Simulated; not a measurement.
# H on graphene in every 18 sites: bands and core levels, part 2 of 4

Aim: core-level components, unfolded bands and work function of H on graphene in every 18 sites.

DFT, r2SCAN, plane-wave PAW, default files, scalar-relativistic.

So far, work function, upper face (eV): step 2 (the plain sheet) 4.30.

**3. Relaxation**

System of this step: HC18. The cell holds 19 atoms: 1 H and 18 C. Its edges and angles: a = 7.401 Å, b = 7.401 Å, c = 15.432 Å, α = 90.0°, β = 90.0°, γ = 120.0°. It derives from C. How the cell was made: modified sheet; group set above the sheet; group: H. Vacuum lies along c.

The cut or typed positions aren't at rest, and spectra shift with geometry, so the relaxation comes first. A dipole correction cancels the field between unlike faces.

Contents of input.yaml:

```yaml
crystal:
  lattice:
    - [7.401, 0.0, 0.0]
    - [-3.7005, 6.4094540134, 0.0]
    - [0.0, 0.0, 15.4320306778]
  atoms:
    - { symbol: H, position: [0.445377302, 0.557367284, 0.546397999], spin: 0.3 }
    - { symbol: C, position: [0.44568362, 0.556750384, 0.473649535], spin: 0.3 }
    - { symbol: C, position: [0.109585647, 0.221813333, 0.457277912], spin: 0.3 }
    - { symbol: C, position: [0.445209886, 0.222773083, 0.45719228], spin: 0.3 }
    - { symbol: C, position: [0.446768584, 0.884405717, 0.456731721], spin: 0.3 }
    - { symbol: C, position: [0.224428132, 0.77819602, 0.456639434] }
    - { symbol: C, position: [0.556018673, 0.446194889, 0.456487909], spin: 0.3 }
    - { symbol: C, position: [0.778641679, 0.88460708, 0.45565777], spin: 0.3 }
    - { symbol: C, position: [0.110526366, 0.551714205, 0.455655707], spin: 0.3 }
    - { symbol: C, position: [0.776860647, 0.556445309, 0.455553787], spin: 0.3 }
    - { symbol: C, position: [0.887426377, 0.110554301, 0.45553264] }
    - { symbol: C, position: [0.892467612, 0.443259311, 0.455380123] }
    - { symbol: C, position: [0.888703076, 0.775547305, 0.455302458] }
    - { symbol: C, position: [0.776078658, 0.220161251, 0.455022853] }
    - { symbol: C, position: [0.556353013, 0.108817964, 0.454885304] }
    - { symbol: C, position: [0.55340669, 0.776356759, 0.454885277], spin: 0.3 }
    - { symbol: C, position: [0.221771572, 0.444936311, 0.454218049], spin: 0.3 }
    - { symbol: C, position: [0.110021425, 0.88923673, 0.454097599] }
    - { symbol: C, position: [0.221322129, 0.112926879, 0.453602001] }
magnetization:
  spin_polarized: true
kpoints:
  mp_grid: { grid: [6, 6, 1] }
scf:
  occupations: { method: fermi_dirac, width: 0.03 }
  n_extra_bands: 15
hamiltonian:
  xc: r2scan
  pseudopotentials: { kind: paw }
output:
  forces: true
  write_potential: true
  volumetric_format: []
efield:
  axis: 3
  dipole_correction: true
relax:
  f_tol: 0.03
  max_steps: 45
```

On the command line:

```sh
dft run input.yaml --threads 8 --pin off --max-ram 12288MiB --backend cpu --events-out ev --progress --plain --runs-dir out
```

Numbers of over 12 decimals in the logs are rounded to 6 here.

The program printed:

```text
Warning: the band count 52 (scf.n_extra_bands) hosts the net moment |M| = 3.3000 μB (N_el = 73) but caps the reachable moment at 2·n_bands − N_el = 31.0000 μB, below the 58 bands that the automatic rule leaves for it — a moment growing past the seed, or the majority channel's smearing tail, pins there with fewer empty majority states than that count leaves; raise or omit scf.n_extra_bands unless the cap is intended
[...]
Crystal: 19 atoms, lattice volume = 732.040 Å³
Basis set: ecut = 500 eV, 18639 PW (Γ), exchange–correlation on 216×216×480 points (64 copies of the dense FFT grid, shifted against one another)
Bands: 52, of which v1, the nominal top of the filled ones, is band 37 counted from 1 (36 counted from 0)
Symmetry: 1 space group operations
k-points: 20 of 36 (time reversal used)
[...]
Starting moments: Σ|m| = 3.3 μB on 11 of 19 sites
[...]
SCF iter   1: F=—  HF=-4550.812367 eV  |F-HF|=—  |Δ(HF+E_count)|=         —  Δρ=3.27e-2 (↑2.72e-2 ↓3.27e-2)  dr2=2.33e1  dr2_τ=1.33e0  dr2_m=2.96e-1  M=0.924 μB ∫|m|=1.035 μB  β_m=0.30  ethr=3.10e-3  p=0.000 e·Å  D=6.29e-8 V/Å  ΔV_dip=-0.00 eV  dr2_dipole=8.70e-3  V_vac-E_F(+/−)=7.98/7.98 eV  ⟨swp⟩=18.3  Hψ=15456  notcnv=0  defer=58
efield: sawtooth ramp at fractional position 0.9500 (placed from the atoms, in the widest stretch of the axis that holds none; the zero of the levels goes with the place), width 0.1000; the density the first Hamiltonian is built on has a dipole p = 0.000 e·Å; the dipole correction subtracts the counter field D = 6.29e-8 V/Å, which shifts the + side's vacuum level by -0.00 eV against the − side's; the planar-averaged density in the ramp window peaks in size at 8.5e-8 e/Å³
[...]
spin=Collinear: Resta preconditioning applied to the charge; magnetization (m = ρ↑ − ρ↓) channel mixes plain (no charge-response kernel on spin).
SCF iter   2: F=—  HF=-4545.915564 eV  |F-HF|=—  |Δ(HF+E_count)|=    4.90e0  Δρ=2.17e-2 (↑1.77e-2 ↓2.17e-2)  dr2=9.25e0  dr2_τ=4.13e-2  dr2_m=1.62e-1  M=0.966 μB ∫|m|=1.070 μB  β_m=0.30  ethr=3.10e-3  p=0.061 e·Å  D=1.51e-2 V/Å  ΔV_dip=-0.23 eV  dr2_dipole=1.20e-3  V_vac-E_F(+/−)=6.44/6.67 eV  ⟨swp⟩=3.0  Hψ=4202  notcnv=0  defer=421  κ⁻¹=1.0e0(r=1)
[...]
SCF iter  12: F=—  HF=-4543.682461 eV  |F-HF|=—  |Δ(HF+E_count)|=   7.31e-3  Δρ=9.96e-4 (↑9.88e-4 ↓9.96e-4)  dr2=1.84e-6  dr2_τ=3.40e-5  dr2_m=6.61e-3  M=1.001 μB ∫|m|=1.834 μB  β_m=1.20  ethr=1.70e-9  p=0.100 e·Å  D=2.46e-2 V/Å  ΔV_dip=-0.38 eV  dr2_dipole=7.93e-9  V_vac-E_F(+/−)=3.95/4.33 eV  ⟨swp⟩=12.3  Hψ=19677  notcnv=0
[...]
spin-set hold released at iteration 12 (site moments contracting): the magnetisation degrees of freedom join the quasi-Newton model from the next iteration; the mixer history was flushed
SCF iter  13: F=—  HF=-4543.702867 eV  |F-HF|=—  |Δ(HF+E_count)|=   2.04e-2  Δρ=6.85e-4 (↑6.42e-4 ↓6.85e-4)  dr2=4.67e-5  dr2_τ=3.42e-4  dr2_m=2.95e-3  M=1.000 μB ∫|m|=2.122 μB  β_m=1.20  ethr=1.70e-9  p=0.100 e·Å  D=2.46e-2 V/Å  ΔV_dip=-0.38 eV  dr2_dipole=3.39e-7  V_vac-E_F(+/−)=3.94/4.32 eV  ⟨swp⟩=15.1  Hψ=24963  notcnv=0  κ⁻¹=1.0e0(r=1)
[...]
SCF iter  19: F=-4543.720724 eV  HF=-4543.720724 eV  |F-HF|=3.98e-7  |Δ(HF+E_count)|=   2.50e-5  Δρ=2.97e-6 (↑2.97e-6 ↓2.91e-6)  dr2=8.26e-8  dr2_τ=1.31e-9  dr2_m=1.38e-9  M=1.000 μB ∫|m|=2.705 μB  ethr=4.98e-10  p=0.099 e·Å  D=2.44e-2 V/Å  ΔV_dip=-0.38 eV  dr2_dipole=2.56e-11  V_vac-E_F(+/−)=3.91/4.28 eV  ⟨swp⟩=7.1  Hψ=15232  notcnv=0
SCF 1 converged in 19 iterations: F = -4543.720724 eV  dr2 = 8.26e-8
[...]
relax step   1: F+E_penalty+E_count = -4543.72072393 eV  Δ(F+E_penalty+E_count) = +0.000e0 eV  max|allowed force component| = 2.460e0 eV/Å  Δτ_max = 0.0000 Å  (19 SCF iters, dr2 threshold 2.25e-5 eV, accepted)
[...]
Starting moments: Σ|m| = 3.3 μB on 11 of 19 sites; this step starts from the density that it was given
[...]
iter 1 solved again at ethr=3.14e-4 eV; its pass at ethr=3.10e-3 eV (dr2=2.29e-1 eV) is discarded
SCF iter   1: F=—  HF=-4544.026411 eV  |F-HF|=—  |Δ(HF+E_count)|=         —  Δρ=3.73e-3 (↑3.37e-3 ↓3.73e-3)  dr2=2.29e-1  dr2_τ=7.90e-2  dr2_m=5.11e-3  M=1.000 μB ∫|m|=2.697 μB  β_m=1.20  ethr=3.14e-4  p=0.099 e·Å  D=2.44e-2 V/Å  ΔV_dip=-0.38 eV  dr2_dipole=6.43e-8  V_vac-E_F(+/−)=3.94/4.32 eV  ⟨swp⟩=2.4  Hψ=8467  notcnv=0  defer=337
efield: sawtooth ramp at fractional position 0.9500 (handed on by an earlier solve), width 0.1000; the density the first Hamiltonian is built on has a dipole p = 0.099 e·Å; the dipole correction subtracts the counter field D = 2.44e-2 V/Å, which shifts the + side's vacuum level by -0.38 eV against the − side's; the planar-averaged density in the ramp window peaks in size at 1.7e-7 e/Å³
[...]
SCF iter   2: F=—  HF=-4544.121610 eV  |F-HF|=—  |Δ(HF+E_count)|=   9.52e-2  Δρ=2.17e-3 (↑2.14e-3 ↓2.17e-3)  dr2=6.73e-2  dr2_τ=4.83e-4  dr2_m=1.53e-4  M=1.000 μB ∫|m|=2.690 μB  β_m=1.20  ethr=3.13e-4  p=0.098 e·Å  D=2.43e-2 V/Å  ΔV_dip=-0.38 eV  dr2_dipole=2.26e-6  V_vac-E_F(+/−)=3.95/4.32 eV  ⟨swp⟩=4.5  Hψ=3383  notcnv=0  defer=340  κ⁻¹=1.0e0(r=1)
[...]
SCF iter   7: F=-4544.118668 eV  HF=-4544.118665 eV  |F-HF|=2.99e-6  |Δ(HF+E_count)|=   2.05e-5  Δρ=1.58e-5 (↑1.55e-5 ↓1.58e-5)  dr2=4.04e-6  dr2_τ=4.55e-8  dr2_m=6.20e-8  M=1.000 μB ∫|m|=2.694 μB  ethr=3.63e-8  p=0.101 e·Å  D=2.49e-2 V/Å  ΔV_dip=-0.38 eV  dr2_dipole=1.75e-8  V_vac-E_F(+/−)=3.92/4.31 eV  ⟨swp⟩=11.2  Hψ=15865  notcnv=0
the starting moments were not kept: 7 of 11 ended reversed and 4 kept their direction, counting a site from 0.1 of the cell's largest site moment. The largest reversed, site 7 (counted from 0, in the order of the report's site_moments_mub), started with +0.3 μB and closes at -5.5e-2 μB in its sphere.
SCF 2 converged in 7 iterations: F = -4544.118668 eV  dr2 = 4.04e-6
[...]
relax step   2: F+E_penalty+E_count = -4544.11866839 eV  Δ(F+E_penalty+E_count) = -3.979e-1 eV  max|allowed force component| = 1.059e0 eV/Å  Δτ_max = 0.0746 Å  (7 SCF iters, dr2 threshold 1.00e-4 eV, accepted)
SCF iter   1: F=—  HF=-4544.187337 eV  |F-HF|=—  |Δ(HF+E_count)|=         —  Δρ=1.66e-3 (↑1.48e-3 ↓1.66e-3)  dr2=5.23e-2  dr2_τ=1.47e-2  dr2_m=7.79e-4  M=1.000 μB ∫|m|=2.693 μB  β_m=1.20  ethr=5.01e-4  p=0.101 e·Å  D=2.49e-2 V/Å  ΔV_dip=-0.38 eV  dr2_dipole=3.50e-8  V_vac-E_F(+/−)=3.95/4.34 eV  ⟨swp⟩=4.9  Hψ=5489  notcnv=0  defer=372
[...]
SCF iter   6: F=-4544.194974 eV  HF=-4544.194971 eV  |F-HF|=3.61e-6  |Δ(HF+E_count)|=   5.12e-5  Δρ=1.89e-5 (↑1.80e-5 ↓1.89e-5)  dr2=6.39e-6  dr2_τ=4.23e-8  dr2_m=1.41e-7  M=1.000 μB ∫|m|=2.695 μB  ethr=8.39e-8  p=0.102 e·Å  D=2.52e-2 V/Å  ΔV_dip=-0.39 eV  dr2_dipole=1.32e-8  V_vac-E_F(+/−)=3.93/4.32 eV  ⟨swp⟩=11.1  Hψ=16185  notcnv=0
[...]
SCF 3 converged in 6 iterations: F = -4544.194974 eV  dr2 = 6.39e-6
[...]
relax step   3: F+E_penalty+E_count = -4544.19497444 eV  Δ(F+E_penalty+E_count) = -7.631e-2 eV  max|allowed force component| = 2.221e-1 eV/Å  Δτ_max = 0.0344 Å  (6 SCF iters, dr2 threshold 7.01e-5 eV, accepted)
[...]
relax step   4: F+E_penalty+E_count = -4544.19749874 eV  Δ(F+E_penalty+E_count) = -2.524e-3 eV  max|allowed force component| = 7.746e-2 eV/Å  Δτ_max = 0.0037 Å  (5 SCF iters, dr2 threshold 3.08e-6 eV, accepted)
SCF iter   1: F=—  HF=-4544.197319 eV  |F-HF|=—  |Δ(HF+E_count)|=         —  Δρ=1.55e-4 (↑1.39e-4 ↓1.55e-4)  dr2=3.35e-4  dr2_τ=9.81e-5  dr2_m=6.53e-6  M=1.000 μB ∫|m|=2.694 μB  β_m=1.20  ethr=7.50e-6  p=0.103 e·Å  D=2.54e-2 V/Å  ΔV_dip=-0.39 eV  dr2_dipole=3.72e-7  V_vac-E_F(+/−)=3.93/4.32 eV  ⟨swp⟩=3.1  Hψ=4684  notcnv=0  defer=377
[...]
SCF iter   7: F=-4544.197681 eV  HF=-4544.197681 eV  |F-HF|=7.43e-9  |Δ(HF+E_count)|=   3.38e-8  Δρ=6.17e-7 (↑6.17e-7 ↓6.01e-7)  dr2=6.35e-9  dr2_τ=5.09e-11  dr2_m=5.89e-11  M=1.000 μB ∫|m|=2.694 μB  ethr=4.92e-11  p=0.103 e·Å  D=2.54e-2 V/Å  ΔV_dip=-0.39 eV  dr2_dipole=6.98e-11  V_vac-E_F(+/−)=3.93/4.32 eV  ⟨swp⟩=8.2  Hψ=12101  notcnv=0
[...]
SCF 5 converged in 7 iterations: F = -4544.197681 eV  dr2 = 6.35e-9
relax step   5: F+E_penalty+E_count = -4544.19768081 eV  Δ(F+E_penalty+E_count) = -1.821e-4 eV  max|allowed force component| = 2.862e-2 eV/Å  Δτ_max = 0.0064 Å  (7 SCF iters, accepted)
NSCF: frozen V_eff on 20 k-points
the search or the solves at the SCF's close seem to have found levels that the self-consistency loop had missed (the run counts 5). By its estimate they hold under 1e-12 electrons; where the run keeps them, the occupations were computed again with them
[...]
SCF iter   1: F=—  HF=-4544.197681 eV  |F-HF|=—  |Δ(HF+E_count)|=         —  Δρ=6.17e-7 (↑6.17e-7 ↓6.01e-7)  dr2=6.35e-9  dr2_τ=5.09e-11  dr2_m=5.89e-11  M=1.000 μB ∫|m|=2.694 μB  β_m=1.20  ethr=8.72e-12  p=0.103 e·Å  D=2.54e-2 V/Å  ΔV_dip=-0.39 eV  dr2_dipole=6.97e-11  V_vac-E_F(+/−)=3.93/4.32 eV  ⟨swp⟩=2.2  Hψ=6054  notcnv=0
efield: sawtooth ramp at fractional position 0.9500 (kept from the solve that this one continues, or follows in the run), width 0.1000; the density the first Hamiltonian is built on has a dipole p = 0.103 e·Å; the dipole correction subtracts the counter field D = 2.54e-2 V/Å, which shifts the + side's vacuum level by -0.39 eV against the − side's; the planar-averaged density in the ramp window peaks in size at 1.9e-7 e/Å³
[...]
SCF iter   2: F=-4544.197681 eV  HF=-4544.197681 eV  |F-HF|=4.10e-9  |Δ(HF+E_count)|=   4.21e-9  Δρ=4.25e-7 (↑4.23e-7 ↓4.25e-7)  dr2=3.05e-9  dr2_τ=1.88e-11  dr2_m=2.35e-12  M=1.000 μB ∫|m|=2.694 μB  ethr=8.70e-12  p=0.103 e·Å  D=2.54e-2 V/Å  ΔV_dip=-0.39 eV  dr2_dipole=3.66e-11  V_vac-E_F(+/−)=3.93/4.32 eV  ⟨swp⟩=7.0  Hψ=10630  notcnv=0
[...]
SCF 6 converged in 2 iterations: F = -4544.197681 eV  dr2 = 3.05e-9
[...]
the band table was solved once a step of the walk had ended and its energy, with any forces and stress, was formed, with the checks that follow a solve (9667 applications of the Hamiltonian). They found nothing against the state; the energy, forces and stress were not computed again (output.eigenvalues in the input reference)
[...]
SCF converged after 2 iterations
Stability not checked: this state was not tested for a lower state beside it, because the mixer in use, unlike msr1, does not test its closes by its own steps (another_mixer; see scf.mixing.algorithm and scf.lower_state_search)
Magnetization: 1.0000 μB (37.0000 up, 36.0000 down)
Absolute magnetization: 2.6942 μB (∫|ρ↑−ρ↓|, with the PAW one-centre terms)
[...]
Per-site moments (μB) at R_I (Å): [(0.043792, 0.461516), (-0.00977597, 0.461516), (-0.052404, 0.579626), (-0.052394, 0.579593), (-0.052392, 0.579561), (0.099891, 0.587405), (0.098657, 0.579593), (-0.052400, 0.579595), (-0.052414, 0.579631), (-0.052409, 0.579623), (0.057006, 0.585920), (0.056970, 0.585862), (0.099890, 0.587421), (-0.040709, 0.585862), (0.056995, 0.585897), (0.098734, 0.579561), (0.098720, 0.579626), (-0.053114, 0.587398), (0.099896, 0.587398)]
Free energy (F): -4544.197681 eV
[...]
Internal energy: -4544.197680 eV  (E = F + TS)
E sigma→0 (E₀):  -4544.197680 eV
Entropy (-TS):   -0.000001 eV (-0.000 meV/atom)
Fermi energy:    -1.658851 eV
Dipole field:    D = 0.025429 V/Å  (p = 0.102871 e·Å, saw-weighted, corrected)
Work function:   Φ+ = 3.9307 eV   Φ− = 4.3231 eV
Levels:          The Fermi level and band energies are counted from a zero that moves with the ramp; work functions are not
[...]
--- Forces (eV/Å), atoms counted from 1 ---
  atom   1  H      0.00064453    -0.00486937     0.00264249
  atom   2  C     -0.00677968     0.02046279     0.00481564
  atom   3  C     -0.00289806     0.00388487    -0.00422181
  atom   4  C      0.00128563    -0.00012110    -0.00699276
  atom   5  C     -0.00075508     0.00470083     0.00124232
  atom   6  C      0.00318972    -0.00496723    -0.00267859
  atom   7  C     -0.00758135     0.00688742    -0.00176278
  atom   8  C     -0.00335700     0.00638647     0.00094244
  atom   9  C      0.00007446     0.00037476     0.00269262
  atom  10  C      0.00300152    -0.00226682     0.00156221
  atom  11  C      0.00049714    -0.00110975     0.00135149
  atom  12  C     -0.00224158     0.00189513    -0.00590120
  atom  13  C     -0.00142333    -0.00267240    -0.00374098
  atom  14  C      0.00209542    -0.00513295    -0.00102494
  atom  15  C     -0.00068543    -0.00011853     0.00046803
  atom  16  C      0.00449762    -0.02861440     0.00668890
  atom  17  C      0.01076352     0.00460541     0.00257179
  atom  18  C      0.00010253    -0.00064935    -0.00267942
  atom  19  C     -0.00044506     0.00122717     0.00407003
  max |Σ_I F_I| component: 9.70e-5 eV/Å
--- Band table (eV; the first three rows and the last of 40) ---
  k-point 0 ↑: bands = [... 33 lower, -4.9085, -3.7698, -2.1305, -2.1300, -1.3615, 0.6149, 1.8724, 2.6355, ... 11 higher]
  k-point 1 ↑: bands = [... 33 lower, -5.0632, -3.8832, -2.7772, -2.1070, -0.7424, 0.6031, 1.8642, 2.1689, ... 11 higher]
  k-point 2 ↑: bands = [... 33 lower, -4.9370, -4.1790, -3.6876, -2.0891, 0.1071, 0.4637, 1.1906, 1.7864, ... 11 higher]
  k-point 19 ↓: bands = [... 33 lower, -4.3787, -4.3512, -4.1758, -1.0297, 0.4155, 1.1133, 1.1940, 1.2197, ... 11 higher]
--- Relaxed structure (5 steps of the walk, 5 accepted, 0 SCFs on fresh bases) ---
  F+E_penalty+E_count = -4544.19768081 eV   max|allowed force component| = 2.862e-2 eV/Å
  atoms:
    - { symbol: H, position: [0.444639, 0.555174, 0.552867] }
    - { symbol: C, position: [0.444552, 0.554811, 0.480367] }
    - { symbol: C, position: [0.110501, 0.222048, 0.454489] }
    - { symbol: C, position: [0.445845, 0.222056, 0.454541] }
    - { symbol: C, position: [0.445841, 0.888879, 0.454427] }
    - { symbol: C, position: [0.222314, 0.777081, 0.456385] }
    - { symbol: C, position: [0.558299, 0.441061, 0.458312] }
    - { symbol: C, position: [0.777320, 0.888872, 0.454426] }
    - { symbol: C, position: [0.110509, 0.553540, 0.454482] }
    - { symbol: C, position: [0.777313, 0.553541, 0.454523] }
    - { symbol: C, position: [0.888689, 0.110700, 0.451112] }
    - { symbol: C, position: [0.888692, 0.443096, 0.451192] }
    - { symbol: C, position: [0.889042, 0.777074, 0.456401] }
    - { symbol: C, position: [0.777896, 0.221512, 0.450465] }
    - { symbol: C, position: [0.556298, 0.110703, 0.451142] }
    - { symbol: C, position: [0.558311, 0.782353, 0.458156] }
    - { symbol: C, position: [0.217055, 0.441067, 0.458246] }
    - { symbol: C, position: [0.111221, 0.888162, 0.456245] }
    - { symbol: C, position: [0.222312, 0.110333, 0.456391] }
```

Run time: 11 min. Hardware: 8 threads of Arm Neoverse N1, shared host; peak memory 4.3 GiB; 85 min of CPU time.

Step by step:

```tsv
step	energy less that of the first step (eV)	largest force component (eV/Å)
1	0.0000	2.4601
2	-0.3979	1.0594
3	-0.4743	0.2221
4	-0.4768	0.0775
5	-0.4770	0.0286
```

The atoms that moved most (Å):

```tsv
atom	dx	dy	dz	length
C2	-0.001	-0.012	0.104	0.104
H1	0.003	-0.014	0.100	0.101
C14	0.008	0.009	-0.070	0.071
C12	-0.027	-0.001	-0.065	0.070
C17	-0.021	-0.025	0.062	0.070
C11	0.009	0.001	-0.068	0.069
C16	0.014	0.038	0.050	0.065
C15	-0.007	0.012	-0.058	0.059
```

This step gave:

| Item | Value |
| --- | --- |
| free energy | -4544.1977 eV |
| Fermi energy | -1.659 eV |
| gap by band count | 0.6017 eV |
| magnetization | 1.000 μB |
| absolute magnetization | 2.694 μB |
| symmetry operations | 1 |
| work function, upper face | 3.931 eV |
| work function, lower face | 4.323 eV |

The relaxation ends 25 meV an atom lower, with a largest force component of 0.029 eV/Å.

(Part 2 of 4 ends here.)

[Logs are printed without paths, hosts, clocks, repeated set-up lines and the standing remarks that a program may print on its own settings, such as how far it seeks lower states.]

[Hosts, paths, dates, database ids (printed as entryN), source tags and the programs' standing remarks are cut or masked in the printed files.]

[Maps of the electrostatic potential energy from the program leave out the sawtooth potential of an applied field or a dipole correction, so their vacuum need not be flat; work functions include it.]
